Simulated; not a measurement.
# Simulated STM of Al(100)-c(2x2)-Si, bridge site, part 2 of 4

Wanted: filled- and empty-state images of Al(100)-c(2x2)-Si, bridge site.

Plane-wave DFT, r2SCAN, built-in PAW (the session's first sound run).

So far, work function, upper face (eV): step 2 (relaxation) 5.21.

### 3. Images and spectra

This step: plane-wave DFT, r2SCAN, built-in PAW; Tersoff-Hamann images.

In the Tersoff-Hamann model the current follows the density of the states between the Fermi level and the bias, at the tip's place. That density is a faint tail, so the mesh is dense, empty bands are added and converged tightly, and narrow windows give the spectrum.

input.yaml

```yaml
crystal:
  lattice:
    - [4.05, 0.0, 0.0]
    - [0.0, 4.05, 0.0]
    - [0.0, 0.0, 24.9584498931]
  atoms:
    - { symbol: Al, position: [0.0, 0.5, 0.3405660222] }
    - { symbol: Al, position: [0.5, 0.0, 0.3405660222] }
    - { symbol: Al, position: [0.0, 0.0, 0.4217008686] }
    - { symbol: Al, position: [0.5, 0.5, 0.4217008686] }
    - { symbol: Al, position: [0.0003582672, 0.5003582672, 0.5034634998] }
    - { symbol: Al, position: [0.4996417328, -0.0003582672, 0.5034634998] }
    - { symbol: Al, position: [-0.0067812401, 0.0067812401, 0.5840100998] }
    - { symbol: Al, position: [0.5067812401, 0.4932187599, 0.5840100998] }
    - { symbol: Si, position: [0.25, 0.75, 0.6631821168] }
kpoints:
  mp_grid: { grid: [16, 16, 1] }
hamiltonian:
  xc: r2scan
scf:
  occupations: { method: fermi_dirac, width: 0.05 }
  convergence: { dr2_threshold: 1.0e-09 }
  n_extra_bands: 20
efield:
  axis: 3
  dipole_correction: true
  ramp_position: 0.97
  ramp_width: 0.06
output:
  band_densities:
    - { e_range: [-0.05, 0] }
    - { e_range: [-0.4, 0] }
    - { e_range: [-1.2, 0] }
    - { e_range: [0, 0.05] }
    - { e_range: [0, 0.4] }
    - { e_range: [0, 1.2] }
    - { e_range: [-2.0, -1.8] }
    - { e_range: [-1.8, -1.6] }
    - { e_range: [-1.6, -1.4] }
    - { e_range: [-1.4, -1.2] }
    - { e_range: [-1.2, -1.0] }
    - { e_range: [-1.0, -0.8] }
    - { e_range: [-0.8, -0.6] }
    - { e_range: [-0.6, -0.4] }
    - { e_range: [-0.4, -0.2] }
    - { e_range: [-0.2, 0.0] }
    - { e_range: [0.0, 0.2] }
    - { e_range: [0.2, 0.4] }
    - { e_range: [0.4, 0.6] }
    - { e_range: [0.6, 0.8] }
    - { e_range: [0.8, 1.0] }
    - { e_range: [1.0, 1.2] }
    - { e_range: [1.2, 1.4] }
    - { e_range: [1.4, 1.6] }
    - { e_range: [1.6, 1.8] }
    - { e_range: [1.8, 2.0] }
  band_residual_tolerance: 0.0001
  dos: { projected: true, e_range: [-5, 4] }
  write_potential: true
  write_density: true
  volumetric_format: npy
```

Run with:

```console
$ dft run input.yaml --threads 2 --pin off --max-ram 3072MiB --backend cpu --events-out ev --progress --plain --runs-dir out
```

Numbers of over 12 decimals in the logs are rounded to 6 here.

Log:

```text
[...]
Crystal: 9 atoms, lattice volume = 409.381 Å³
Basis set: ecut = 500 eV, 10499 PW (Γ), exchange–correlation on 120×120×768 points (64 copies of the dense FFT grid, shifted against one another)
Bands: 34, of which v1, the nominal top of the filled ones, is band 14 counted from 1 (13 counted from 0)
Symmetry: 4 space group operations
[...]
k-points: 73 of 256
[...]
SCF iter   1: F=—  HF=-4958.720793 eV  |F-HF|=—  |Δ(HF+E_count)|=         —  Δρ=2.56e-3  dr2=1.67e-1  dr2_τ=3.07e-2  ethr=1.77e-3  p=-0.090 e·Å  D=-3.96e-2 V/Å  ΔV_dip=0.99 eV  dr2_dipole=5.03e-2  V_vac-E_F(+/−)=5.10/4.11 eV  ⟨swp⟩=8.3  Hψ=15533  notcnv=0  defer=489
[...]
SCF iter   9: F=-4958.771904 eV  HF=-4958.771904 eV  |F-HF|=6.73e-11  |Δ(HF+E_count)|=  9.87e-10  Δρ=9.51e-8  dr2=7.18e-11  dr2_τ=2.13e-13  ethr=3.57e-12  p=-0.070 e·Å  D=-3.08e-2 V/Å  ΔV_dip=0.77 eV  dr2_dipole=6.63e-12  V_vac-E_F(+/−)=5.19/4.42 eV  ⟨swp⟩=22.5  Hψ=21216  notcnv=0
SCF 1 converged in 9 iterations: F = -4958.771904 eV  dr2 = 7.18e-11
[...]
SCF converged after 9 iterations
Free energy (F): -4958.771904 eV
[...]
Internal energy: -4958.740021 eV  (E = F + TS)
E sigma→0 (E₀):  -4958.755962 eV
Entropy (-TS):   -0.031883 eV (-3.543 meV/atom)
Fermi energy:    -0.113530 eV
Dipole field:    D = -0.030811 V/Å  (p = -0.069706 e·Å, saw-weighted, corrected)
Work function:   Φ+ = 5.1908 eV   Φ− = 4.4218 eV
[...]
--- Band table (eV; the first three rows and the last of 73) ---
  k-point 0: bands = [... 10 lower, -1.4076, -1.2608, -0.4663, -0.0808, 0.1457, 0.5797, 0.6475, 1.5269, ... 16 higher]
  k-point 1: bands = [... 10 lower, -1.2529, -0.7974, -0.4837, -0.1322, 0.2779, 0.6070, 0.9127, 1.5009, ... 16 higher]
  k-point 2: bands = [... 10 lower, -1.2486, -1.1249, -0.3562, 0.4483, 0.5664, 0.6384, 1.3782, 1.4688, ... 16 higher]
  k-point 72: bands = [... 10 lower, -3.2416, -3.0781, -2.6281, -1.5010, -1.1450, -0.4234, -0.1950, 0.8122, ... 16 higher]
--- Band densities, each state counted as filled ---
  window                                       electrons  max residual (eV)  cut levels
  e_range: [-0.05, 0]                           0.187500             6.6e-6           0
  e_range: [-0.4, 0]                            1.539062             6.7e-6           0
  e_range: [-1.2, 0]                            5.007812             6.9e-6           0
  e_range: [0, 0.05]                            0.226562             2.3e-5           0
  e_range: [0, 0.4]                             1.734375             4.9e-5           0
  e_range: [0, 1.2]                             4.726562             4.9e-5           0
  e_range: [-2, -1.8]                           1.046875             5.2e-6           0
  e_range: [-1.8, -1.6]                         0.664062             6.7e-6           0
  e_range: [-1.6, -1.4]                         0.773438             4.6e-6           0
  e_range: [-1.4, -1.2]                         0.789062             5.3e-6           0
  e_range: [-1.2, -1]                           0.859375             6.5e-6           0
  e_range: [-1, -0.8]                           1.015625             6.9e-6           0
  e_range: [-0.8, -0.6]                         0.781250             6.4e-6           0
  e_range: [-0.6, -0.4]                         0.812500             6.2e-6           0
  e_range: [-0.4, -0.2]                         0.765625             6.7e-6           0
  e_range: [-0.2, 0]                            0.773438             6.6e-6           0
  e_range: [0, 0.2]                             0.882812             4.3e-5           0
  e_range: [0.2, 0.4]                           0.851562             4.9e-5           0
  e_range: [0.4, 0.6]                           0.562500             4.8e-5           0
  e_range: [0.6, 0.8]                           1.000000             3.4e-5           0
  e_range: [0.8, 1]                             0.742188             3.5e-5           0
  e_range: [1, 1.2]                             0.687500             3.4e-5           0
  e_range: [1.2, 1.4]                           0.562500             3.5e-5           0
  e_range: [1.4, 1.6]                           1.023438             3.3e-5           0
  e_range: [1.6, 1.8]                           0.953125             3.4e-5           0
  e_range: [1.8, 2]                             0.773438             3.3e-5           0
```

The job ended after 2.6 min (2 threads of Intel Xeon Platinum 8259CL at 2.50GHz (Skylake/Cascade Lake), shared host; peak memory 2.2 GiB).

This step gave:

```
energy at zero smearing        : -4958.7560 eV
work function, upper face      : 5.191 eV
work function, lower face      : 4.422 eV
dipole along the normal        : -0.06971 e·Å
decay constant at -0.05 V      : 1.303 Å⁻¹
decay constant at -0.4 V       : 1.365 Å⁻¹
decay constant at -1.2 V       : 1.375 Å⁻¹
decay constant at +0.05 V      : 1.417 Å⁻¹
decay constant at +0.4 V       : 1.302 Å⁻¹
decay constant at +1.2 V       : 1.254 Å⁻¹
step between the vacuum levels : 0.7690 eV
```

Tip height over the top atom over a1 and a2. Constant current at the density 3.698e-04 e/Å^3, sample bias +1.2 V.

Ten even steps from '_' (1.95 Å) to '@' (2.78 Å), each cell a mean:
```
****####%%%%%%%%%%%%%%%%%%%%%%####****++++====------====++++
**####%%%%%%@@@@@@@@@@@@%%%%%%%%####****++============++++**
####%%%%%%@@@@@@@@@@@@@@@@%%%%%%####****++++========++++****
##%%%%@@@@@@@@@@@@@@@@@@@@@@%%%%####****++++++++++++++****##
%%%%%%@@@@@@@@@@@@@@@@@@@@@@%%%%####****++++++++++++****####
%%%%@@@@@@@@@@@@@@@@@@@@@@@@%%%%####****++++++++++++****####
%%%%@@@@@@@@@@@@@@@@@@@@@@%%%%####****++++++++++++++****####
%%%%@@@@@@@@@@@@@@@@@@@@%%%%%%####**++++++====++++++****####
%%%%%%@@@@@@@@@@@@@@%%%%%%####****++++==========++++****####
##%%%%%%%%%%%%%%%%%%%%%%####****++++====------====++++****##
######%%%%%%%%%%%%%%######****++++==------------====++++****
**####################****++++====----::::::::::----==++++**
********########********++++====--::::........::::----==++++
++++++**************++++++====--::::....______....::----====
====++++++++++++++++++======----::....__________....::::----
--======++++++++++++++======----::....______________..::::--
----======++++++++++++========----::....______________..::::
----======++++++++++++++++++====----::::..____________....::
----====++++++**********++++++====----::::....______....::::
--==++++++********************++++====----::..........::::--
==++++****##################******++++==----::::::::::::--==
++++****######%%%%%%%%%%%%######****++++==------::::----====
```
Columns: a1 from 0 to 0.967; rows upwards: a2 from 0 to 0.967.

Tip height over the top atom over a1 and a2. Constant current at the density 1.327e-05 e/Å^3, sample bias -0.05 V.

Values in Å, 12 rows by 16 columns, each cell a mean:
```
2.58 2.64 2.69 2.71 2.71 2.69 2.65 2.59 2.51 2.41 2.32 2.26 2.26 2.32 2.41 2.50
2.64 2.71 2.75 2.77 2.78 2.76 2.72 2.66 2.58 2.49 2.39 2.33 2.32 2.37 2.46 2.55
2.66 2.73 2.78 2.80 2.81 2.79 2.76 2.70 2.62 2.53 2.44 2.37 2.35 2.40 2.48 2.58
2.65 2.72 2.77 2.80 2.80 2.79 2.75 2.70 2.62 2.53 2.44 2.36 2.34 2.38 2.47 2.56
2.59 2.67 2.72 2.75 2.76 2.74 2.71 2.66 2.58 2.49 2.40 2.32 2.29 2.33 2.41 2.50
2.51 2.58 2.63 2.67 2.68 2.67 2.64 2.58 2.51 2.42 2.33 2.25 2.22 2.24 2.32 2.42
2.38 2.46 2.51 2.55 2.56 2.55 2.52 2.47 2.40 2.31 2.22 2.15 2.11 2.13 2.20 2.29
2.27 2.34 2.39 2.43 2.44 2.43 2.40 2.35 2.28 2.20 2.11 2.04 2.01 2.03 2.09 2.18
2.21 2.27 2.32 2.35 2.35 2.34 2.31 2.26 2.18 2.10 2.03 1.97 1.95 1.98 2.04 2.12
2.25 2.31 2.35 2.37 2.38 2.36 2.32 2.26 2.18 2.10 2.02 1.97 1.97 2.01 2.09 2.17
2.37 2.43 2.47 2.49 2.49 2.46 2.42 2.36 2.27 2.18 2.10 2.05 2.06 2.12 2.20 2.29
2.48 2.54 2.59 2.61 2.61 2.58 2.54 2.48 2.39 2.30 2.21 2.16 2.16 2.22 2.31 2.40
```
Columns: a1 from 0 to 0.967; rows upwards: a2 from 0 to 0.967.

Tip height over the top atom over a1 and a2. Constant current at the density 6.075e-04 e/Å^3, sample bias -1.2 V.

Ten even steps from '0' (1.62 Å) to '9' (2.86 Å), each cell a mean:
```
778888888888887766554444445566
788889999999888776655444455667
888999999999988877665544556677
889999999999998877665555556677
889999999999998887765555556677
889999999999998887765555556778
889999999999998877665555556677
888999999999988877665555556677
788899999999888776655444455667
778888899888887766554444445566
677888888888777665544333344556
667777777777766655433322334455
566667777776665544332222223345
455566666666555443321111122334
444555555555544332211000011223
344455555555444332110000001123
344455555555444332110000001123
344555555555544332211000011223
445556666665555443221110112233
556666777766665544332211223344
666777777777766655433222233445
677778888888777665544333334556
```
Columns: a1 from 0 to 0.967; rows upwards: a2 from 0 to 0.967.

Tip height over the top atom over a1 and a2. Constant current at the density 1.019e-05 e/Å^3, sample bias -1.2 V.

Values in Å, 12 rows by 16 columns, each cell a mean:
```
4.05 4.10 4.13 4.15 4.16 4.15 4.12 4.08 4.03 3.97 3.92 3.88 3.87 3.89 3.94 4.00
4.10 4.14 4.18 4.20 4.20 4.19 4.17 4.13 4.07 4.02 3.96 3.92 3.91 3.94 3.98 4.04
4.12 4.17 4.20 4.22 4.22 4.21 4.19 4.15 4.10 4.04 3.98 3.95 3.94 3.96 4.01 4.07
4.12 4.16 4.20 4.21 4.22 4.21 4.18 4.14 4.09 4.03 3.98 3.94 3.93 3.96 4.00 4.06
4.08 4.13 4.16 4.18 4.18 4.17 4.15 4.11 4.06 4.00 3.94 3.90 3.90 3.92 3.97 4.03
4.03 4.08 4.11 4.13 4.13 4.12 4.09 4.05 4.00 3.94 3.89 3.85 3.84 3.87 3.91 3.97
3.95 4.00 4.03 4.05 4.06 4.04 4.02 3.98 3.92 3.86 3.81 3.77 3.76 3.79 3.84 3.90
3.88 3.93 3.96 3.98 3.99 3.97 3.95 3.91 3.85 3.79 3.73 3.70 3.69 3.71 3.76 3.82
3.83 3.88 3.92 3.93 3.94 3.93 3.90 3.86 3.80 3.75 3.69 3.65 3.64 3.66 3.71 3.77
3.84 3.89 3.93 3.95 3.95 3.94 3.91 3.87 3.82 3.76 3.70 3.66 3.65 3.68 3.72 3.78
3.91 3.95 3.99 4.01 4.01 4.00 3.98 3.94 3.88 3.82 3.77 3.73 3.72 3.74 3.79 3.85
3.98 4.03 4.06 4.08 4.09 4.08 4.05 4.01 3.96 3.90 3.84 3.80 3.79 3.82 3.86 3.92
```
Columns: a1 from 0 to 0.967; rows upwards: a2 from 0 to 0.967.

Density over a1 and a2. Constant height 4 Å over the top atom, sample bias -0.05 V.

Values in units of 1e-7 e/Å³, 12 rows by 16 columns, each cell a mean:
```
3.2 3.5 3.8 3.9 4.0 3.8 3.6 3.3 2.9 2.6 2.4 2.2 2.2 2.3 2.6 2.9
3.5 3.9 4.2 4.4 4.4 4.3 4.0 3.7 3.3 2.9 2.6 2.5 2.4 2.6 2.8 3.1
3.7 4.1 4.4 4.6 4.6 4.5 4.2 3.9 3.5 3.1 2.8 2.6 2.5 2.7 2.9 3.3
3.6 4.0 4.3 4.5 4.6 4.5 4.2 3.9 3.4 3.1 2.8 2.6 2.5 2.6 2.9 3.2
3.3 3.7 4.0 4.2 4.2 4.1 3.9 3.6 3.2 2.9 2.6 2.4 2.4 2.4 2.6 2.9
2.9 3.3 3.5 3.7 3.8 3.7 3.5 3.2 2.9 2.6 2.3 2.2 2.1 2.2 2.4 2.6
2.5 2.8 3.0 3.1 3.2 3.1 3.0 2.8 2.5 2.2 2.0 1.9 1.9 1.9 2.0 2.3
2.2 2.4 2.6 2.7 2.8 2.7 2.6 2.4 2.2 2.0 1.8 1.7 1.7 1.7 1.8 2.0
2.1 2.3 2.4 2.5 2.6 2.5 2.4 2.2 2.0 1.8 1.7 1.6 1.6 1.6 1.7 1.9
2.2 2.4 2.5 2.6 2.6 2.5 2.4 2.2 2.0 1.8 1.7 1.6 1.6 1.6 1.8 2.0
2.4 2.6 2.8 2.9 2.9 2.8 2.7 2.5 2.2 2.0 1.8 1.7 1.7 1.8 2.0 2.2
2.8 3.1 3.3 3.4 3.4 3.3 3.1 2.8 2.5 2.3 2.1 2.0 2.0 2.1 2.2 2.5
```
Columns: a1 from 0 to 0.967; rows upwards: a2 from 0 to 0.967.

Local density of states 4 A over the top atom against energy, zero at the Fermi level; values in e/(Å³ eV):

| energy (eV) | mean over the cell | over Si (atom 9) | over Al (atom 7) |
| --- | --- | --- | --- |
| -1.90 | 5.0e-6 | 9.3e-6 | 5.0e-6 |
| -1.70 | 5.4e-6 | 1.0e-5 | 5.3e-6 |
| -1.50 | 1.0e-5 | 1.7e-5 | 1.0e-5 |
| -1.30 | 1.0e-5 | 1.9e-5 | 9.9e-6 |
| -1.10 | 6.0e-6 | 1.2e-5 | 5.9e-6 |
| -0.90 | 1.5e-5 | 2.8e-5 | 1.5e-5 |
| -0.70 | 9.2e-6 | 1.7e-5 | 9.0e-6 |
| -0.50 | 6.6e-6 | 1.3e-5 | 6.5e-6 |
| -0.30 | 6.0e-6 | 1.1e-5 | 5.9e-6 |
| -0.10 | 8.3e-6 | 1.8e-5 | 8.3e-6 |
| -0.03 | 5.6e-6 | 9.3e-6 | 5.7e-6 |
| 0.03 | 4.9e-6 | 1.2e-5 | 4.3e-6 |
| 0.10 | 8.8e-6 | 1.8e-5 | 8.5e-6 |
| 0.30 | 9.9e-6 | 1.6e-5 | 9.4e-6 |
| 0.50 | 4.9e-6 | 5.9e-6 | 4.7e-6 |
| 0.70 | 6.6e-6 | 1.1e-5 | 6.1e-6 |
| 0.90 | 5.0e-6 | 6.7e-6 | 4.4e-6 |
| 1.10 | 7.2e-6 | 6.8e-6 | 6.4e-6 |
| 1.30 | 9.8e-6 | 1.1e-5 | 9.2e-6 |
| 1.50 | 4.0e-5 | 5.4e-5 | 4.0e-5 |
| 1.70 | 2.9e-5 | 3.8e-5 | 2.8e-5 |
| 1.90 | 1.4e-5 | 1.9e-5 | 1.4e-5 |

States from -0.4 to 0 eV. The planar mean of the window's density by height over the top atom:

```
height over the top atom (Å)  planar mean of the window's density (e/Å³)
                        1.50                                     0.00197
                        1.75                                     0.00111
                        2.00                                      6.0e-4
                        2.25                                      3.2e-4
                        2.50                                      1.7e-4
                        2.75                                      8.5e-5
                        3.00                                      4.3e-5
                        3.25                                      2.2e-5
                        3.50                                      1.1e-5
                        3.75                                      5.6e-6
                        4.00                                      2.9e-6
                        4.25                                      1.4e-6
                        4.50                                      7.3e-7
                        4.75                                      3.7e-7
                        5.00                                      1.9e-7
                        5.25                                      9.4e-8
                        5.50                                      4.8e-8
                        5.75                                      2.4e-8
                        6.00                                      1.2e-8
                        6.25                                      6.3e-9
                        6.50                                      3.2e-9
                        6.75                                      1.7e-9
```

Projected DOS per atom over height of the atomic layer and energy from the Fermi level. Layers: Al2 Al2 Al2 Al2 Si from below.

Values in states/eV, 22 rows by 5 columns, each cell a mean:
```
0.52 0.46 0.50 0.50 0.43
0.48 0.48 0.51 0.43 0.39
0.43 0.40 0.36 0.36 0.37
0.43 0.32 0.30 0.35 0.36
0.58 0.46 0.48 0.45 0.83
0.46 0.40 0.36 0.33 0.88
0.39 0.32 0.28 0.28 0.70
0.49 0.39 0.35 0.34 0.78
0.48 0.32 0.33 0.35 0.75
0.47 0.34 0.35 0.34 0.79
0.48 0.36 0.37 0.36 0.84
0.49 0.32 0.39 0.34 0.92
0.48 0.35 0.33 0.40 1.00
0.48 0.33 0.33 0.39 0.86
0.43 0.32 0.30 0.38 0.64
0.36 0.29 0.29 0.33 0.41
0.48 0.37 0.38 0.43 0.58
0.38 0.34 0.35 0.36 0.37
0.39 0.30 0.29 0.34 0.32
0.31 0.31 0.30 0.31 0.19
0.28 0.29 0.29 0.28 0.20
0.20 0.25 0.25 0.21 0.10
```
Columns: height of the atomic layer (Å) from 8.5 to 16.6; rows upwards: energy from the Fermi level (eV) from -4.97 to 3.92.

Band density in the ca plane at fractional y = 0.000, with atoms of Al within 0.2 Å of it.

Ten steps, logarithmic in the rise over the least value, from '0' (0.00 × 1e-3 Å⁻³) to '9' (2.11 × 1e-3 Å⁻³), each cell a mean:
```
67789998679998889975678887654321000000000000
67788898889999889988777766543210000000000000
67888888889999999999876654433210000000000000
78777888888998899999887655443210000000000000
87556888888987689999887766554321000000000000
87546898889986679999888777665321000000000000
88767899999998789998888888775431000000000000
88888899999999999998889998876431000000000000
78888999999999999998899999876532000000000000
67888999789998889986799999876431000000000000
67789998679998889975689998765421000000000000
```
Columns run along c (16.0 Å, from fractional 0.30 to 0.94 of the cell), rows up along a (4.0 Å). Atoms in or near the plane, at fractional coordinates: Al at (0.34, 0.50), Al at (0.42, 0.00), Al at (0.50, 0.50), Al at (0.58, 0.99).

Band density in the ca plane at fractional y = 0.000, with atoms of Al within 0.2 Å of it.

Ten steps, logarithmic in the rise over the least value, from '0' (0.00 × 1e-2 Å⁻³) to '9' (1.92 × 1e-2 Å⁻³), each cell a mean:
```
66677887568987778875578877654321000000000000
67777888778888778887787766543211000000000000
78888888888888888888877665443210000000000000
89877888778888778888777665543211000000000000
98656888778886568877777776654321000000000000
98656888878886568877778888776431000000000000
89767888888887688877788889887532100000000000
88888888888888888887889999987542100000000000
78888888888988888887899999987542100000000000
67777887678988788986799999887532100000000000
56677886568987778875589998876431000000000000
```
Columns run along c (16.0 Å, from fractional 0.30 to 0.94 of the cell), rows up along a (4.0 Å). Atoms in or near the plane, at fractional coordinates: Al at (0.34, 0.50), Al at (0.42, 0.00), Al at (0.50, 0.50), Al at (0.58, 0.99).

Band density in the ca plane at fractional y = 0.000, with atoms of Al within 0.2 Å of it.

Ten steps, logarithmic in the rise over the least value, from '0' (0.000 Å⁻³) to '9' (0.064 Å⁻³), each cell a mean:
```
66667787568887778875588877665321000000000000
77777888778887778887788766543211000000000000
88888888888888888888877665543210000000000000
89877888778888778887777665544321000000000000
98656887777886568877777777665321000000000000
98656887777886568876777788876432100000000000
88767887778887678876788889987542100000000000
88888888888888888877889999987642100000000000
77888888888888888887899999987642100000000000
66777787678887788876799999987542100000000000
66667786557887778865589988876432100000000000
```
Columns run along c (16.0 Å, from fractional 0.30 to 0.94 of the cell), rows up along a (4.0 Å). Atoms in or near the plane, at fractional coordinates: Al at (0.34, 0.50), Al at (0.42, 0.00), Al at (0.50, 0.50), Al at (0.58, 0.99).

By hand: a state at energy E under a flat barrier decays with κ = 0.512 √(barrier in eV) Å⁻¹. For the window at +0.05 V the mean barrier is 5.19 − (+0.03) = 5.17 eV, so κ = 1.16 Å⁻¹ for states at the zone centre; the fit gives 1.42 Å⁻¹. It is larger, as for states with momentum along the surface, which decay faster.

Over the biases and setpoints the corrugation runs from 0.35 to 1.2 Å.

[end of part 2 of 4]

[Logs are printed without paths, hosts, clocks, repeated set-up lines and the standing remarks that a program may print on its own settings, such as how far it seeks lower states.]

[Hosts, paths, dates, database ids (printed as entryN), source tags and the programs' standing remarks are cut or masked in the printed files.]
